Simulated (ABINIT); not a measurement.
# Ba2C (Fm-3m): from the cell to the phonon bands, part 2 of 3

How does Ba2C (Fm-3m) vibrate, and is this structure a minimum?

ABINIT 10.8.3; DFT PBE, scalar-relativistic, plane waves, PseudoDojo stringent norm-conserving pseudopotentials.

So far. Step 5 (Relaxation): The volume changes by -0.4 % in this run and stands -27.3 % from the first cell. The relaxed cell has a = 7.037 Å (conventional setting).

The structure was built from a prototype and need not be the compound's stable phase.

In doubt: a PseudoDojo file used here is known to give poor structures and forces, so the values of those runs are not to be relied on.

## Step 7: Zone-centre response

At q = 0 one unit cell holds all displacements. The response is solved for single atoms along the cell's directions, and symmetry skips those that follow from others. The crystal is treated as a metal, which screens a static field, so no field response is asked.

The input, dfpt_gamma.abi:

```

# common to the responses
getwfk_filepath "gso_WFK"
kptopt 2
nqpt 1
qpt 0.0 0.0 0.0
asr 0
chneut 0

# displacements
rfphon 1
rfatpol 1 3
rfdir 1 1 1
tolvrs 1.0d-10
prtwf 0

# basis, mesh and filling
ecut 37.0
ngkpt 6 6 6
nshiftk 1
shiftk 0.0 0.0 0.0
istwfk *1
occopt 7
tsmear 0.01
nband 19
nstep 100
diemac 1000000.0
prtebands 0
prtgsr 0
useylm 1

# cell and atoms
acell 9.403189427 9.403189427 9.403189427
rprim 
    0.0 0.7071067812 0.7071067812
    0.7071067812 0.0 0.7071067812
    0.7071067812 0.7071067812 0.0
ntypat 2
znucl 56 6
natom 3
typat 1 1 2
xred 
    0.25 0.25 0.25
    0.75 0.75 0.75
    0.0 0.0 0.0
pp_dirpath "./pseudo"
pseudos "Ba.upf, C.upf"
```

Launch:

```bash
> OMP_NUM_THREADS=1 mpirun -n 4 abinit dfpt_gamma.abi > dfpt_gamma.log
```

Numbers of over 12 decimals in the logs are rounded to 6 here.

dfpt_gamma.abo, the main output file:

```text
[banners, grids, parts of the stress and lines that vanish by symmetry left out]
- input  file    -> dfpt_gamma.abi
- output file    -> dfpt_gamma.abo
- root for input  files -> dfpt_gammai
- root for output files -> dfpt_gammao

 Symmetries : space group Fm -3 m (#225); Bravais cF (face-center cubic)
================================================================================
 Values of the parameters that define the memory need of the present run (RF).
     intxc =       0      iscf =       7    lmnmax =      32     lnmax =       8
     mgfft =      54  mpssoang =       4    mqgrid =    3001     natom =       3
  nloc_mem =       1    nspden =       1   nspinor =       1    nsppol =       1
      nsym =      48    n1xccc =    2501    ntypat =       2    occopt =       7
   xclevel =       2
-    mband =          19        mffmem =           1         mkmem =          28
-   mkqmem =          28        mk1mem =          28           mpw =        6346
      nfft =      157464          nkpt =         112
- my_mband =          19
================================================================================
================================================================================

--------------------------------------------------------------------------------
------------- Echo of variables that govern the present computation ------------
--------------------------------------------------------------------------------
-
- outvars: echo of selected default values
-   iomode0 =  0 , fftalg0 =312 , wfoptalg0 =  0
-
- outvars: echo of global parameters not present in the input file
-  max_nthreads =    1
-
 -outvars: echo values of preprocessed input variables
 [... echo left out ...]
================================================================================

 chkinp: Checking input parameters for consistency.

[...]
== DATASET  1 ==================================================================
-   mpi_nproc: 4, omp_nthreads: 1 (-1 if OMP is not activated)

--- !DatasetInfo
iteration_state: {dtset: 1, }
dimensions: {natom: 3, nkpt: 112, mband: 19, nsppol: 1, nspinor: 1, nspden: 1, mpw: 6346, }
cutoff_energies: {ecut:  37.0, pawecutdg:  -1.0, }
electrons: {nelect:   2.40000000E+01, charge:   0.00000000E+00, occopt:   7.00000000E+00, tsmear:   1.00000000E-02, }
meta: {optdriver: 1, rfphon: 1, }
...

 mkfilename: getwfk from: gso_WFK

 Real(R)+Recip(G) space primitive vectors, cartesian coordinates (Bohr,Bohr^-1):
 R(1)=  0.0000000  6.6490590  6.6490590  G(1)= -0.0751986  0.0751986  0.0751986
 R(2)=  6.6490590  0.0000000  6.6490590  G(2)=  0.0751986 -0.0751986  0.0751986
 R(3)=  6.6490590  6.6490590  0.0000000  G(3)=  0.0751986  0.0751986 -0.0751986
 Unit cell volume ucvol=  5.8790961E+02 bohr^3
 Angles (23,13,12)=  6.00000000E+01  6.00000000E+01  6.00000000E+01 degrees
 setup1 : take into account q-point for computing boxcut.

 getcut: wavevector=  0.0000  0.0000  0.0000  ngfft=  54  54  54
         ecut(hartree)=     37.000   => boxcut(ratio)=   2.09798

--- Pseudopotential description ------------------------------------------------
- pspini: atom type   1  psp file is ./pseudo/Ba.upf

- pspini: atom type   2  psp file is ./pseudo/C.upf

   1.21571602E+03                                ecore*ucvol(ha*bohr**3)
--------------------------------------------------------------------------------

 ==>  initialize data related to q vector <==

 The list of irreducible perturbations for this q vector is:
    1)    idir= 1    ipert=   1
    2)    idir= 1    ipert=   3

[...]
The perturbation idir=   2  ipert=   1 is
 symmetric of a previously calculated perturbation.
 So, its SCF calculation is not needed.

 The perturbation idir=   3  ipert=   1 is
 symmetric of a previously calculated perturbation.
 So, its SCF calculation is not needed.

 The perturbation idir=   1  ipert=   2 is
 symmetric of a previously calculated perturbation.
 So, its SCF calculation is not needed.

 The perturbation idir=   2  ipert=   2 is
 symmetric of a previously calculated perturbation.
 So, its SCF calculation is not needed.

 The perturbation idir=   3  ipert=   2 is
 symmetric of a previously calculated perturbation.
 So, its SCF calculation is not needed.

 The perturbation idir=   2  ipert=   3 is
 symmetric of a previously calculated perturbation.
 So, its SCF calculation is not needed.

 The perturbation idir=   3  ipert=   3 is
 symmetric of a previously calculated perturbation.
 So, its SCF calculation is not needed.

--------------------------------------------------------------------------------
 Perturbation wavevector (in red.coord.)   0.000000  0.000000  0.000000
 Perturbation : displacement of atom   1   along direction   1
 Found     2 symmetries that leave the perturbation invariant.

[...]
dfpt_looppert : total number of electrons, from k and k+q
  fully or partially occupied states are    2.400000E+01 and    2.400000E+01.
 Initialisation of the first-order wave-functions :
  ireadwf=   0

--- !BeginCycle
iteration_state: {dtset: 1, }
solver: {iscf: 7, nstep: 100, nline: 4, wfoptalg: 0, }
tolerances: {tolvrs: 1.00E-10, }
...

     iter   2DEtotal(Ha)        deltaE(Ha) residm    vres2
-ETOT  1   3.102358     -1.181E+03 1.986E+00 2.858E+03
 ETOT  2   1.609313     -1.493E+00 8.432E-01 8.687E+01
 ETOT  3   1.574204     -3.511E-02 6.349E-02 1.992E+01
 ETOT  4   1.570070     -4.134E-03 1.775E-02 9.616E-01
 ETOT  5   1.570541      4.705E-04 4.383E-03 3.788E+00
[...]
At SCF step   18       vres2   =  8.62E-13 < tolvrs=  1.00E-10 =>converged.
[...]
Mean square residual over all n,k,spin=   13.039E-10; max=  59.088E-08

 Thirteen components of 2nd-order total energy (hartree) are
 1,2,3: 0th-order hamiltonian combined with 1st-order wavefunctions
     kin0=   9.47063823E+02 eigvalue=   8.79960961E+01  local=  -7.08842258E+02
 4,5,6: 1st-order hamiltonian combined with 1st and 0th-order wfs
 loc psp =  -9.25550019E+02  Hartree=   3.24659793E+02     xc=  -1.01866293E+02
 note that "loc psp" includes a xc core correction that could be resolved
 7,8,9: eventually, occupation + non-local contributions
    edocc=   1.00534050E+02     enl0=   5.33286746E+02   enl1=  -1.44011389E+03
 1-9 gives the relaxation energy (to be shifted if some occ is /=2.0)
   erelax=  -1.18283196E+03
 10,11,12 Non-relaxation  contributions : frozen-wavefunctions and Ewald
 fr.local=   3.94306439E+02 fr.nonlo=   7.21119247E+02  Ewald=   8.81975371E+01
 13,14 Frozen wf xc core corrections (1) and (2)
 frxc 1  =  -1.14223960E+02  frxc 2 =   9.50022292E+01
 Resulting in :
 2DEtotal=    0.1569535931E+01 Ha. Also 2DEtotal=    0.427092484369E+02 eV
    (2DErelax=   -1.1828319561E+03 Ha. 2DEnonrelax=    1.1844014920E+03 Ha)
    (  non-var. 2DEtotal :    1.5695359278E+00 Ha)

[...]
Perturbation wavevector (in red.coord.)   0.000000  0.000000  0.000000
 Perturbation : displacement of atom   3   along direction   1
 Found     4 symmetries that leave the perturbation invariant.

--------------------------------------------------------------------------------

--------------------------------------------------------------------------------

 dfpt_looppert : total number of electrons, from k and k+q
  fully or partially occupied states are    2.400000E+01 and    2.400000E+01.
 Initialisation of the first-order wave-functions :
  ireadwf=   0

--- !BeginCycle
iteration_state: {dtset: 1, }
solver: {iscf: 7, nstep: 100, nline: 4, wfoptalg: 0, }
tolerances: {tolvrs: 1.00E-10, }
...

     iter   2DEtotal(Ha)        deltaE(Ha) residm    vres2
-ETOT  1   5.215006     -1.235E+03 1.524E+00 2.059E+04
[...]
ETOT 17   1.489228      1.910E-11 8.353E-07 1.946E-10
 ETOT 18   1.489228     -1.273E-11 3.757E-07 2.893E-11

 At SCF step   18       vres2   =  2.89E-11 < tolvrs=  1.00E-10 =>converged.
[...]
Mean square residual over all n,k,spin=   11.308E-10; max=  37.570E-08

 Thirteen components of 2nd-order total energy (hartree) are
 1,2,3: 0th-order hamiltonian combined with 1st-order wavefunctions
     kin0=   1.32445288E+03 eigvalue=  -6.43371115E+01  local=  -4.93878377E+02
 4,5,6: 1st-order hamiltonian combined with 1st and 0th-order wfs
 loc psp =  -5.94893769E+02  Hartree=   1.54345625E+02     xc=  -4.58776306E+01
 note that "loc psp" includes a xc core correction that could be resolved
 7,8,9: eventually, occupation + non-local contributions
    edocc=   1.02723293E+01     enl0=   3.54082472E+02   enl1=  -1.88322661E+03
 1-9 gives the relaxation energy (to be shifted if some occ is /=2.0)
   erelax=  -1.23906019E+03
 10,11,12 Non-relaxation  contributions : frozen-wavefunctions and Ewald
 fr.local=   2.44061494E+02 fr.nonlo=   9.52975318E+02  Ewald=   5.03985926E+01
 13,14 Frozen wf xc core corrections (1) and (2)
 frxc 1  =  -4.65360331E+01  frxc 2 =   3.96500453E+01
 Resulting in :
 2DEtotal=    0.1489228478E+01 Ha. Also 2DEtotal=    0.405239713196E+02 eV
    (2DErelax=   -1.2390601888E+03 Ha. 2DEnonrelax=    1.2405494173E+03 Ha)
    (  non-var. 2DEtotal :    1.4892284937E+00 Ha)

[...]
---- first-order wavefunction calculations are completed ----

 ==> Compute Derivative Database <==

 [... matrices left out ...]
  Phonon wavevector (reduced coordinates) :  0.00000  0.00000  0.00000
 Phonon energies in Hartree :
   1.028277E-05  1.028277E-05  1.028277E-05  3.289453E-04  3.289453E-04
   3.289453E-04  8.960083E-04  8.960083E-04  8.960083E-04
 Phonon frequencies in cm-1    :
-  2.256807E+00  2.256808E+00  2.256808E+00  7.219515E+01  7.219515E+01
-  7.219515E+01  1.966511E+02  1.966511E+02  1.966511E+02

== END DATASET(S) ==============================================================
================================================================================

 -outvars: echo values of variables after computation
            acell      9.4031894270E+00  9.4031894270E+00  9.4031894270E+00 Bohr
           etotal      1.4892284779E+00
            fcart      0.0000000000E+00  0.0000000000E+00  0.0000000000E+00
           strten      0.0000000000E+00  0.0000000000E+00  0.0000000000E+00
================================================================================
```

The job ended after 3.8 min (4 MPI ranks of Arm Neoverse V2, shared host).

Read from the output:

| Item | Value |
| --- | --- |
| largest acoustic frequency at the zone centre before the sum rule | 2.26 cm⁻¹ |
| highest optical zone-centre mode (no LO-TO term) | 196.7 cm⁻¹ |
| lowest optical zone-centre mode | 72.2 cm⁻¹ |

The acoustic modes at Γ come out as far as 2.3 cm⁻¹ from zero, where they should vanish, a small numerical error.

## Step 8: Linear response on the mesh

Linear response treats each wavevector in the unit cell, with no supercell; the 2×2×2 mesh fixes the range of the force constants to be had.

The input, dfpt_q.abi:

```
ndtset 2

# wavevectors
qpt1 0.5 0.0 0.0
qpt2 0.5 0.5 0.0

# displacements
getwfk_filepath "gso_WFK"
getwfq_filepath "gso_WFK"
kptopt 3
nqpt 1
rfphon 1
rfatpol 1 3
rfdir 1 1 1
tolvrs 1.0d-10
prtwf 0

# basis, mesh and filling
ecut 37.0
ngkpt 6 6 6
nshiftk 1
shiftk 0.0 0.0 0.0
istwfk *1
occopt 7
tsmear 0.01
nband 19
nstep 100
diemac 1000000.0
prtebands 0
prtgsr 0
useylm 1

# cell and atoms
acell 9.403189427 9.403189427 9.403189427
rprim 
    0.0 0.7071067812 0.7071067812
    0.7071067812 0.0 0.7071067812
    0.7071067812 0.7071067812 0.0
ntypat 2
znucl 56 6
natom 3
typat 1 1 2
xred 
    0.25 0.25 0.25
    0.75 0.75 0.75
    0.0 0.0 0.0
pp_dirpath "./pseudo"
pseudos "Ba.upf, C.upf"
```

Launch:

```bash
> OMP_NUM_THREADS=1 mpirun -n 4 abinit dfpt_q.abi > dfpt_q.log
```

dfpt_q.abo, the main output file:

```text
[banners, grids, parts of the stress and lines that vanish by symmetry left out]
- input  file    -> dfpt_q.abi
- output file    -> dfpt_q.abo
- root for input  files -> dfpt_qi
[...]
DATASET    1 : space group Fm -3 m (#225); Bravais cF (face-center cubic)
[...]
nfft =      157464          nkpt =         216
[...]
DATASET    2 : space group Fm -3 m (#225); Bravais cF (face-center cubic)
[...]
nfft =      157464          nkpt =         216
[...]
== DATASET  1 ==================================================================
[...]
cutoff_energies: {ecut:  37.0, pawecutdg:  -1.0, }
[...]
Perturbation : displacement of atom   1   along direction   1
[...]
-ETOT  1   22.055885520316     -1.280E+03 1.907E+00 2.963E+05
 ETOT  2   81.578764649038      5.952E+01 6.418E-01 8.355E+05
 ETOT  3   4.387938     -7.719E+01 3.239E-01 2.374E+04
 ETOT  4   2.599835     -1.788E+00 2.430E-01 5.602E+02
 ETOT  5   2.563551     -3.628E-02 1.267E-01 1.497E+01
[...]
At SCF step   18       vres2   =  7.89E-12 < tolvrs=  1.00E-10 =>converged.
[...]
Perturbation : displacement of atom   1   along direction   2
[...]
-ETOT  1   3.744042     -1.189E+03 1.999E+00 2.561E+03
[...]
At SCF step   17       vres2   =  3.69E-11 < tolvrs=  1.00E-10 =>converged.
[...]
Perturbation : displacement of atom   3   along direction   1
[...]
-ETOT  1   12.365274368271     -1.247E+03 1.386E+00 2.001E+05
[...]
At SCF step   19       vres2   =  8.18E-12 < tolvrs=  1.00E-10 =>converged.
[...]
Perturbation : displacement of atom   3   along direction   2
[...]
-ETOT  1   4.438386     -1.237E+03 1.206E+00 2.020E+04
[...]
At SCF step   18       vres2   =  8.90E-12 < tolvrs=  1.00E-10 =>converged.
[...]
Phonon wavevector (reduced coordinates) :  0.50000  0.00000  0.00000
 Phonon energies in Hartree :
[...]
Phonon frequencies in cm-1    :
-  6.329313E+01  6.329313E+01  6.618196E+01  7.544674E+01  7.544674E+01
-  8.331382E+01  1.631971E+02  1.631971E+02  2.403001E+02
[...]
== DATASET  2 ==================================================================
[...]
cutoff_energies: {ecut:  37.0, pawecutdg:  -1.0, }
[...]
Perturbation : displacement of atom   1   along direction   1
[...]
-ETOT  1   20.474549214230     -1.243E+03 2.355E+00 2.137E+05
[...]
At SCF step   20       vres2   =  7.08E-11 < tolvrs=  1.00E-10 =>converged.
[...]
Perturbation : displacement of atom   3   along direction   1
[...]
-ETOT  1   10.532691238873     -1.243E+03 1.298E+00 1.246E+05
[...]
ETOT 17   1.893913     -2.183E-11 9.894E-06 3.860E-10
 ETOT 18   1.893913      5.457E-12 1.904E-05 7.540E-11
 At SCF step   18       vres2   =  7.54E-11 < tolvrs=  1.00E-10 =>converged.
[...]
Phonon wavevector (reduced coordinates) :  0.50000  0.50000  0.00000
 Phonon energies in Hartree :
[...]
Phonon frequencies in cm-1    :
- -3.685556E+01  2.748499E+01  2.748499E+01  6.117485E+01  6.117485E+01
-  9.835930E+01  9.835930E+01  1.114704E+02  2.977788E+02
[...]
strten1     0.0000000000E+00  0.0000000000E+00  0.0000000000E+00
           strten2     0.0000000000E+00  0.0000000000E+00  0.0000000000E+00
================================================================================
```

The job ended after 33 min (4 MPI ranks).

Numbers from this step:

- lowest mode on the q mesh (acoustic ones at the zone centre apart): -36.86 cm⁻¹

Frequencies (cm⁻¹) before the sum rule at the irreducible wavevectors but Γ, which is solved apart; negative means imaginary. Frequencies by wavevector:

```csv
q (fractions),star,mode 1,mode 2,mode 3,mode 4,mode 5,mode 6,mode 7,mode 8,mode 9
0.5 0 0,4,63.29,63.29,66.18,75.45,75.45,83.31,163.2,163.2,240.3
0.5 0.5 0,3,-36.86,27.48,27.48,61.17,61.17,98.36,98.36,111.5,297.8
```

(Continued in part 3 of 3.)

[Host names and launcher messages were left out of these logs when they were recorded.]

[Logs are printed without paths, hosts, clocks, repeated set-up lines and the standing remarks that a program may print on its own settings, such as how far it seeks lower states.]

[Hosts, paths, dates, database ids (printed as entryN), source tags and the programs' standing remarks are cut or masked in the printed files.]
